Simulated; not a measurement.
# I(V) of Ta(100) / 1 layer NaF / Ta(100), part 2 of 2

How much leaks through the barrier in Ta(100) / 1 layer NaF / Ta(100)?

unnamed code; plane-wave DFT, PBE+D3(BJ), PAW files; relaxation of a short slab with its lowest layers held; PAW set soft_1 (the session's first sound run).

So far. Step 2 (Relaxing the junction's middle): One spacing between layers goes from 2.90 Å at the start to 2.10 Å. The largest force component on a free atom ends at 0.028 eV/Å, under the tolerance of 0.03, after 9 steps.

### Step 3. Under bias

Bulk layers are now laid under and over the relaxed middle, so that the leads repeat exactly. The density is solved on a 6×6 mesh with one point along the slab's normal, since vacuum closes the cell; the transmission takes a finer 16×16 mesh, because tunnelling weighs small parts of the zone. The current is taken at 300 K, and the energy step of 0.036 eV resolves that Fermi function; the density is filled with the wider smearing of 0.1 eV, which the coarser mesh needs. The outer part of each lead acts as a reservoir.

This step: plane-wave DFT, PBE, PAW files; density and current solved under bias between two reservoirs (Landauer), middle relaxed in a short slab, bulk layers laid on; PAW set soft_1.

System of this step: Ta(100) / 1 layer NaF / Ta(100). The cell holds 31 atoms: 29 Ta, 1 F and 1 Na. Its edges and angles: a = 3.303 Å, b = 3.303 Å, c = 63.794 Å, α = 90.0°, β = 90.0°, γ = 90.0°. It derives from NaF and Ta. Regions: left lead, 15 atoms (15 Ta); barrier, 2 atoms (1 F and 1 Na); right lead, 14 atoms (14 Ta). Vacuum lies along c.

Input file input.yaml:

```yaml
crystal:
  lattice:
    - [3.30256, 0.0, 0.0]
    - [0.0, 3.30256, 0.0]
    - [0.0, 0.0, 63.794169863]
  atoms:
    - { symbol: Ta, position: [0.0, 0.0, 0.1097278954] }
    - { symbol: Ta, position: [0.5, 0.5, 0.1356123925] }
    - { symbol: Ta, position: [0.0, 0.0, 0.1614968895] }
    - { symbol: Ta, position: [0.5, 0.5, 0.1873813865] }
    - { symbol: Ta, position: [0.0, 0.0, 0.2132658835] }
    - { symbol: Ta, position: [0.5, 0.5, 0.2391503806] }
    - { symbol: Ta, position: [0.0, 0.0, 0.2650348776] }
    - { symbol: Ta, position: [0.5, 0.5, 0.2909193746] }
    - { symbol: Ta, position: [0.0, 0.0, 0.3168038716] }
    - { symbol: Ta, position: [0.5, 0.5, 0.3426883687] }
    - { symbol: Ta, position: [0.0, 0.0, 0.3685728657] }
    - { symbol: Ta, position: [0.5, 0.5, 0.3944573627] }
    - { symbol: Ta, position: [0.0, 0.0, 0.4203418597] }
    - { symbol: Ta, position: [0.5, 0.5, 0.4461422838] }
    - { symbol: Ta, position: [0.0, 0.0, 0.4695097912] }
    - { symbol: F, position: [0.0, 0.0, 0.5228996264] }
    - { symbol: Na, position: [0.5, 0.5, 0.5131321209] }
    - { symbol: Ta, position: [0.0, 0.0, 0.5558864611] }
    - { symbol: Ta, position: [0.5, 0.5, 0.5796581403] }
    - { symbol: Ta, position: [0.0, 0.0, 0.6055426373] }
    - { symbol: Ta, position: [0.5, 0.5, 0.6314271343] }
    - { symbol: Ta, position: [0.0, 0.0, 0.6573116313] }
    - { symbol: Ta, position: [0.5, 0.5, 0.6831961284] }
    - { symbol: Ta, position: [0.0, 0.0, 0.7090806254] }
    - { symbol: Ta, position: [0.5, 0.5, 0.7349651224] }
    - { symbol: Ta, position: [0.0, 0.0, 0.7608496194] }
    - { symbol: Ta, position: [0.5, 0.5, 0.7867341165] }
    - { symbol: Ta, position: [0.0, 0.0, 0.8126186135] }
    - { symbol: Ta, position: [0.5, 0.5, 0.8385031105] }
    - { symbol: Ta, position: [0.0, 0.0, 0.8643876075] }
    - { symbol: Ta, position: [0.5, 0.5, 0.8902721046] }
kpoints:
  mp_grid: { grid: [6, 6, 1] }
hamiltonian:
  xc: pbe
  pseudopotentials: { kind: paw, paw: { folder: soft_1 } }
scf:
  occupations: { method: fermi_dirac, width: 0.1 }
  max_iter: 80
output:
  current_voltage:
    leads: [[5, 7], [24, 26]]
    bias: [0.25, 0.5, 1.0]
    kmesh: [16, 16]
    de: 0.036
    electrode_ends: [14, 17]
  write_potential: true
  write_density: true
  volumetric_format: npy
  elf: true
```

Launch:

```
dft run input.yaml --threads 4 --pin off --max-ram 15360MiB --backend cpu --events-out ev --progress --plain --runs-dir out
```

Numbers of over 12 decimals in the logs are rounded to 6 here.

What it wrote:

```text
[...]
Crystal: 31 atoms, lattice volume = 695.797 Å³
Basis set: ecut = 420 eV, 13749 PW (Γ)
Bands: 236, of which v1, the nominal top of the filled ones, is band 197 counted from 1 (196 counted from 0)
Symmetry: 8 space group operations
[...]
k-points: 10 of 36
[...]
SCF iter   1: F=—  HF=-290370.150541 eV  |F-HF|=—  |Δ(HF+E_count)|=         —  Δρ=5.31e-2  dr2=6.21e2  ethr=3.10e-3  ⟨swp⟩=8.8  Hψ=10331  notcnv=0  defer=26
[...]
SCF iter  13: F=-290355.045816 eV  HF=-290355.045816 eV  |F-HF|=8.14e-8  |Δ(HF+E_count)|=   5.86e-8  Δρ=1.14e-6  dr2=9.71e-8  ethr=2.54e-11  ⟨swp⟩=17.4  Hψ=9415  notcnv=0
SCF 1 converged in 13 iterations: F = -290355.045816 eV  dr2 = 9.71e-8
[...]
bias +0 V, iteration  1: dr2 4.77e-1 eV, mean Fermi level 13.4602 eV
bias +0 V, iteration  2: dr2 5.67e-3 eV, mean Fermi level 13.4588 eV
bias +0 V, iteration  3: dr2 5.48e-4 eV, mean Fermi level 13.4595 eV
bias +0 V, iteration  4: dr2 2.03e-5 eV, mean Fermi level 13.4595 eV
bias +0 V, iteration  5: dr2 2.82e-6 eV, mean Fermi level 13.4595 eV
bias +0 V, iteration  6: dr2 3.13e-7 eV, mean Fermi level 13.4596 eV
bias +0 V, iteration  7: dr2 7.03e-9 eV, mean Fermi level 13.4596 eV
bias +0.25 V, iteration  1: dr2 3.36e2 eV, mean Fermi level 13.4644 eV
bias +0.25 V, iteration  2: dr2 2.32e1 eV, mean Fermi level 13.4555 eV
bias +0.25 V, iteration  3: dr2 6.97e-2 eV, mean Fermi level 13.4558 eV
bias +0.25 V, iteration  4: dr2 3.74e-4 eV, mean Fermi level 13.4552 eV
bias +0.25 V, iteration  5: dr2 5.06e-5 eV, mean Fermi level 13.4552 eV
bias +0.25 V, iteration  6: dr2 6.65e-6 eV, mean Fermi level 13.4552 eV
bias +0.25 V, iteration  7: dr2 7.05e-7 eV, mean Fermi level 13.4551 eV
bias +0.25 V, iteration  8: dr2 7.99e-8 eV, mean Fermi level 13.4551 eV
bias +0.5 V, iteration  1: dr2 4.91e-4 eV, mean Fermi level 13.4506 eV
bias +0.5 V, iteration  2: dr2 6.03e-5 eV, mean Fermi level 13.4506 eV
bias +0.5 V, iteration  3: dr2 2.77e-6 eV, mean Fermi level 13.4506 eV
bias +0.5 V, iteration  4: dr2 2.67e-7 eV, mean Fermi level 13.4506 eV
bias +0.5 V, iteration  5: dr2 5.48e-8 eV, mean Fermi level 13.4506 eV
bias +1 V, iteration  1: dr2 1.23e-1 eV, mean Fermi level 13.4423 eV
bias +1 V, iteration  2: dr2 3.62e-2 eV, mean Fermi level 13.4433 eV
bias +1 V, iteration  3: dr2 8.94e-4 eV, mean Fermi level 13.4427 eV
bias +1 V, iteration  4: dr2 3.18e-4 eV, mean Fermi level 13.4426 eV
bias +1 V, iteration  5: dr2 6.47e-5 eV, mean Fermi level 13.4425 eV
bias +1 V, iteration  6: dr2 2.05e-5 eV, mean Fermi level 13.4425 eV
bias +1 V, iteration  7: dr2 9.41e-6 eV, mean Fermi level 13.4425 eV
bias +1 V, iteration  8: dr2 2.14e-6 eV, mean Fermi level 13.4425 eV
bias +1 V, iteration  9: dr2 2.13e-7 eV, mean Fermi level 13.4425 eV
bias +1 V, iteration 10: dr2 5.28e-8 eV, mean Fermi level 13.4425 eV
transmission: 202 of 1980 steps passed
transmission: 396 of 1980 steps passed
[...]
transmission: 1980 of 1980 steps passed
[...]
SCF converged after 13 iterations
Free energy (F): -290355.045816 eV
[...]
Internal energy: -290353.811960 eV  (E = F + TS)
E sigma→0 (E₀):  -290354.428888 eV
Entropy (-TS):   -1.233856 eV (-39.802 meV/atom)
Fermi energy:    13.451808 eV
[...]
--- Band table (eV; the first three rows and the last of 10) ---
  k-point 0: bands = [... 193 lower, 14.1786, 14.1786, 14.1867, 14.1867, 14.1969, 14.1969, 14.2470, 14.2610, ... 35 higher]
  k-point 1: bands = [... 193 lower, 13.8403, 13.8450, 13.8787, 13.8988, 14.0290, 14.0592, 14.0780, 14.2051, ... 35 higher]
  k-point 2: bands = [... 193 lower, 13.5271, 13.6048, 13.6562, 13.6617, 13.6913, 13.6956, 13.6986, 13.7942, ... 35 higher]
  k-point 9: bands = [... 193 lower, 13.3744, 13.3744, 13.8020, 13.8020, 13.8864, 13.8864, 14.3575, 14.3575, ... 35 higher]
--- Current–voltage curve ---
  leads      : [5, 7] from 7.00 to 28.46 and [24, 26] from 36.98 to 56.79 Å, reservoirs outside 20.66 and 44.18
  electrodes : end at 29.95 and 35.46 Å
  density    : 363 bands, filled at a thermal energy of 1.000e-1 eV; current at 300 K
  bias (V)   current (A)   every other point   every other energy   edges, levels   drop (V)   electrons moved   misfit (meV)   iterations
        +0      0.0000e0            0.0000e0             0.0000e0        0.0000e0     +0.000            0.00e0           77.9   7
     +0.25     6.1392e-7           7.7740e-7            6.1610e-7       6.2251e-9     +0.247           3.91e-3           78.4   8
      +0.5     7.8736e-7           9.4245e-7            7.9184e-7       1.0864e-8     +0.495           7.51e-3           78.5   5
        +1     2.0781e-6           1.9146e-6            2.0719e-6       6.0502e-8     +0.982           1.46e-2           78.6   10
  At 0 V the conductance is 3.3298e-6 S, 3.0529e13 S/m².
```

Elapsed: 21 min, on 4 threads of Arm Neoverse V2, shared host; peak memory 6.1 GiB; 77 min of CPU time.

This run has no spin polarisation although its electron count is odd.

Numbers from this step:

```yaml
free_energy: -290355.0458 eV
energy_at_zero_smearing: -290354.4289 eV
fermi_energy: 13.45 eV
conductance_at_0_v: 3.05e13 S/m²
conductance_at_0_v_per_cell: 0.04298 G₀
current_at_0p25_v: 6.14e-7 A
voltage_drop_at_0p25_v: 0.2470 V
current_at_0p5_v: 7.87e-7 A
voltage_drop_at_0p5_v: 0.4946 V
current_at_1_v: 2.08e-6 A
voltage_drop_at_1_v: 0.9821 V
cell_area: 10.91 Å²
i_v_at_the_lowest_positive_bias_per_cell: 0.03169 G₀
```

Cell area 10.907 Å². Current through one cell, I against bias:

| bias (V) | current through one cell, I (μA) |
| --- | --- |
| 0.000 | 0 |
| 0.250 | 0.614 |
| 0.500 | 0.787 |
| 1.000 | 2.08 |

Curves for up to five of the biases; the window between the two Fermi levels is ±V/2. Transmission per spin, zone mean against energy, zero at the mean Fermi level; read off at these points:

| energy (eV) | 0 V | 0.25 V | 0.5 V | 1 V |
| --- | --- | --- | --- | --- |
| -0.792 | - | - | - | 0.0716 |
| -0.684 | - | - | - | 0.0733 |
| -0.576 | - | - | - | 0.0933 |
| -0.468 | - | - | 0.0365 | 0.0908 |
| -0.324 | - | 0.0303 | 0.0234 | 0.0276 |
| -0.216 | 0.0378 | 0.0253 | 0.0190 | 0.0139 |
| -0.108 | 0.0415 | 0.0233 | 0.0132 | 0.0115 |
| -0.072 | 0.0598 | 0.0327 | 0.0142 | 0.0127 |
| 0.000 | 0.0468 | 0.0389 | 0.0166 | 0.00910 |
| 0.108 | 0.0359 | 0.0283 | 0.0265 | 0.00704 |
| 0.216 | 0.0365 | 0.0285 | 0.0186 | 0.0193 |
| 0.252 | 0.0393 | 0.0282 | 0.0208 | 0.0199 |
| 0.324 | - | 0.0285 | 0.0181 | 0.0205 |
| 0.468 | - | - | 0.0549 | 0.0253 |
| 0.576 | - | - | - | 0.0478 |
| 0.684 | - | - | - | 0.0638 |
| 0.792 | - | - | - | 0.0214 |

Table of open channels of the leads at 0 V, zone mean by energy, zero at the Fermi level:

| energy (eV) | channels left | channels right |
| --- | --- | --- |
| -0.288 | 3.26 | 3.21 |
| -0.252 | 3.07 | 3.01 |
| -0.216 | 2.93 | 2.93 |
| -0.180 | 2.90 | 2.86 |
| -0.144 | 2.78 | 2.78 |
| -0.108 | 2.75 | 2.71 |
| -0.072 | 2.64 | 2.61 |
| -0.036 | 2.57 | 2.57 |
| 0.000 | 2.62 | 2.59 |
| 0.036 | 2.59 | 2.59 |
| 0.072 | 2.46 | 2.40 |
| 0.108 | 2.34 | 2.34 |
| 0.144 | 2.26 | 2.23 |
| 0.180 | 2.07 | 2.07 |
| 0.216 | 2.01 | 2.01 |
| 0.252 | 2.00 | 2.00 |
| 0.288 | 1.93 | 1.93 |

The Hartree potential energy less that at 0 V, planar mean by z:

| z (Å) | 0.25 V (eV) | 0.5 V (eV) | 1 V (eV) |
| --- | --- | --- | --- |
| 0 | -0.00481 | -0.00948 | -0.0144 |
| 2 | 0.0485 | 0.0975 | 0.198 |
| 4 | 0.0996 | 0.200 | 0.402 |
| 6 | 0.123 | 0.246 | 0.492 |
| 8 | 0.120 | 0.241 | 0.483 |
| 10 | 0.121 | 0.241 | 0.483 |
| 12 | 0.121 | 0.241 | 0.483 |
| 14 | 0.120 | 0.241 | 0.482 |
| 16 | 0.120 | 0.240 | 0.481 |
| 18 | 0.119 | 0.238 | 0.475 |
| 20 | 0.119 | 0.239 | 0.474 |
| 22 | 0.119 | 0.238 | 0.471 |
| 24 | 0.118 | 0.237 | 0.471 |
| 26 | 0.119 | 0.238 | 0.472 |
| 28 | 0.116 | 0.230 | 0.455 |
| 30 | 0.118 | 0.234 | 0.460 |
| 32 | 0.0773 | 0.155 | 0.284 |
| 34 | -0.0725 | -0.141 | -0.280 |
| 36 | -0.124 | -0.248 | -0.493 |
| 38 | -0.125 | -0.251 | -0.498 |
| 40 | -0.129 | -0.258 | -0.511 |
| 42 | -0.128 | -0.258 | -0.513 |
| 44 | -0.127 | -0.255 | -0.506 |
| 46 | -0.129 | -0.258 | -0.511 |
| 48 | -0.129 | -0.257 | -0.512 |
| 50 | -0.129 | -0.259 | -0.516 |
| 52 | -0.130 | -0.260 | -0.518 |
| 54 | -0.129 | -0.259 | -0.517 |
| 56 | -0.129 | -0.259 | -0.517 |
| 58 | -0.132 | -0.264 | -0.528 |
| 60 | -0.105 | -0.210 | -0.413 |
| 62 | -0.0527 | -0.106 | -0.205 |

Valence density in the ca plane at fractional y = 0.000, with atoms of Ta and F within 0.2 Å of it. It is the smooth field of the valence electrons, not physical close to the nuclei.

Values in units of 1e0 e/Å³, 5 rows by 16 columns, each cell a mean:
```
3.6 0.6 0.4 3.4 1.5 0.3 2.9 2.0 0.1 1.0 3.8 1.2 3.5 0.5 0.7 3.6
0.5 0.3 0.3 0.5 0.3 0.3 0.5 0.3 0.1 0.1 0.2 0.2 0.6 0.3 0.3 0.5
0.2 0.2 0.2 0.2 0.2 0.2 0.3 0.1 0.1 0.0 0.0 0.1 0.2 0.3 0.2 0.2
1.2 0.3 0.3 1.1 0.5 0.3 1.0 0.6 0.1 0.2 0.5 0.3 1.2 0.3 0.3 1.2
4.1 0.7 0.5 3.8 1.9 0.4 3.4 2.4 0.1 1.5 6.1 1.6 4.0 0.6 0.9 4.2
```
Columns run along c (16.0 Å, from fractional 0.37 to 0.62 of the cell), rows up along a (3.3 Å). Atoms in or near the plane, at fractional coordinates: Ta at (0.37, 0.00), Ta at (0.42, 0.00), Ta at (0.47, 0.00), F at (0.52, 0.00), Ta at (0.56, 0.00), Ta at (0.61, 0.00).

Electrostatic potential energy in the ca plane at fractional y = 0.000, with atoms of Ta and F within 0.2 Å of it. With pseudopotentials it is smooth inside the atoms' cores, unlike the true potential.

Ten even steps from '0' (-48 eV) to '9' (15 eV), each cell a mean:
```
99730015899620027999983248620026998510037999
99863357999853358999997789853358999753368999
99987789999987789999999999987789999987789999
99999999999999999999999999999999999999999999
99999999999999999999999999999999999999999999
99998899999998899999999999998899999998899999
99975568999865578999999999875578999865579999
99851136999731147999995468731137999631148999
99730015899510026899972137610016998510037999
```
Columns run along c (16.0 Å, from fractional 0.39 to 0.64 of the cell; values clipped at the 3rd and 97th percentile), rows up along a (3.3 Å). Atoms in or near the plane, at fractional coordinates: Ta at (0.42, 0.00), Ta at (0.47, 0.00), F at (0.52, 0.00), Ta at (0.56, 0.00), Ta at (0.61, 0.00).

ELF in the ca plane at fractional y = 0.000, with atoms of Ta and F within 0.2 Å of it. It is the smooth field of the valence electrons, not physical close to the nuclei.

Values, 5 rows by 16 columns, each cell a mean:
```
0.61 0.35 0.34 0.59 0.43 0.38 0.56 0.52 0.13 0.52 0.72 0.39 0.60 0.36 0.37 0.61
0.27 0.42 0.45 0.28 0.33 0.49 0.35 0.21 0.21 0.17 0.31 0.13 0.33 0.47 0.40 0.27
0.36 0.49 0.49 0.38 0.43 0.46 0.51 0.28 0.28 0.04 0.05 0.18 0.45 0.50 0.46 0.36
0.38 0.38 0.42 0.37 0.32 0.47 0.38 0.28 0.17 0.28 0.49 0.18 0.41 0.44 0.37 0.39
0.51 0.35 0.32 0.51 0.45 0.35 0.52 0.54 0.12 0.56 0.70 0.45 0.51 0.35 0.38 0.51
```
Columns run along c (16.0 Å, from fractional 0.37 to 0.62 of the cell), rows up along a (3.3 Å). Atoms in or near the plane, at fractional coordinates: Ta at (0.37, 0.00), Ta at (0.42, 0.00), Ta at (0.47, 0.00), F at (0.52, 0.00), Ta at (0.56, 0.00), Ta at (0.61, 0.00).

The biased cycles converged, and the potential of a lead differs from one period to the next by at most 79 meV, more than the few hundredths of an eV wanted.

By hand: at 1 V the transmission averages 0.0259 per spin between −V/2 and V/2, so I ≈ G0 T V = 7.748×10⁻⁵ S × 0.0259 × 1 V = 2.0e-6 A, against 2.1e-6 A from the program's sum.

### Step 4. Differences of the sweep

This step: plane-wave DFT, PBE, PAW files; density and current solved under bias between two reservoirs (Landauer), differences of the sweep; PAW set soft_1.

Table of dI/dV by differences by bias:

| bias (V) | dI/dV by differences (G0 a cell) |
| --- | --- |
| 0.125 | 0.0317 |
| 0.375 | 0.00895 |
| 0.750 | 0.0333 |

### Step 5. What came out

* conductance at 0 V: 3.1e13 S/m²
* current density at 0.25 V: 5.63e12 A/m²
* current density at 0.5 V: 7.22e12 A/m²
* current density at 1 V: 1.91e13 A/m²
* voltage drop at 1 V: 0.982 V

In words: The junction passes 1.9e13 A/m² at 1 V and has a conductance of 3.1e13 S/m² at 0 V. With 0.043 G0 per surface cell the junction is in the tunnelling regime. 98.2 % of the bias falls between the cuts in the two leads at 1 V, the rest at the reservoirs. I/V changes by a factor of 0.85 from 0.25 to 1 V: the curve is uneven. The conductance at 0 V is 1.4 times I/V at 0.25 V: the 0 V transmission averaged over ±0.125 eV is 0.044; the step from there to 0.032 is the change of the transmission under bias. Inside the window of the last bias the transmission varies by a factor of 15, so the current hangs on where the levels lie against the Fermi energies. The leads' potential fails to repeat by up to 79 meV, more than the few hundredths of an eV wanted. On every other k-point the current differs by up to 27 % (at 0.25 V), so the mesh isn't converged. A semilocal functional makes the barrier's gap too small, which is expected to leave the current too high. Spin-orbit coupling is left out, which matters for Ta. The NaF is strained by 0.79 % in plane.

[Logs are printed without paths, hosts, clocks, repeated set-up lines and the standing remarks that a program may print on its own settings, such as how far it seeks lower states.]

[Hosts, paths, dates, database ids (printed as entryN), source tags and the programs' standing remarks are cut or masked in the printed files.]
